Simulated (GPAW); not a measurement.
An input for GPAW 26.7.0 (GaS (GaSe-type monolayer)):

```python
import json
import numpy as np
from gpaw.mpi import world
from gpaw import GPAW

calc = GPAW('gs.gpw').fixed_density(kpts={'size': (12, 12, 1), 'gamma': True},
    nbands=63,
    convergence={'bands': 54},
    txt='nscf.txt')
calc.write('full.gpw', mode='all')
res = {}
kpts = calc.get_ibz_k_points()
res['kpts'] = kpts
res['eigenvalues'] = [calc.get_eigenvalues(kpt=k) for k in range(len(kpts))]
res['n_electrons'] = calc.get_number_of_electrons()

if world.rank == 0:
    with open('result.json', 'w') as f:
        json.dump(res, f, default=lambda x: x.tolist())
```

```sh
mpirun -n 8 gpaw python run.py
```

The stored states that it reads are on a 12×12×1 mesh. The cell holds 4 atoms: 2 Ga and 2 S. Cell: a = 3.550 Å, b = 3.550 Å, c = 15.300 Å, α = 90.0°, β = 90.0°, γ = 120.0°. Vacuum lies along c.

**Question.** Estimate wall time and host memory on 8 MPI ranks of Arm Neoverse V1, shared host.

It took 16 s; on shared hardware allow 7.9 s to 32 s. Peak host memory was 1.4 GiB.

[Paths, hosts, dates, memory and timing lines, banners, echoed tables and standing remarks are left out of the program output.]

[Logs are printed without paths, hosts, clocks, repeated set-up lines and the standing remarks that a program may print on its own settings, such as how far it seeks lower states.]

[Runs of the session that timed out or met a known fault of the program may be left out.]

[Hosts, paths, dates, database ids (printed as entryN), source tags and the programs' standing remarks are cut or masked in the printed files.]
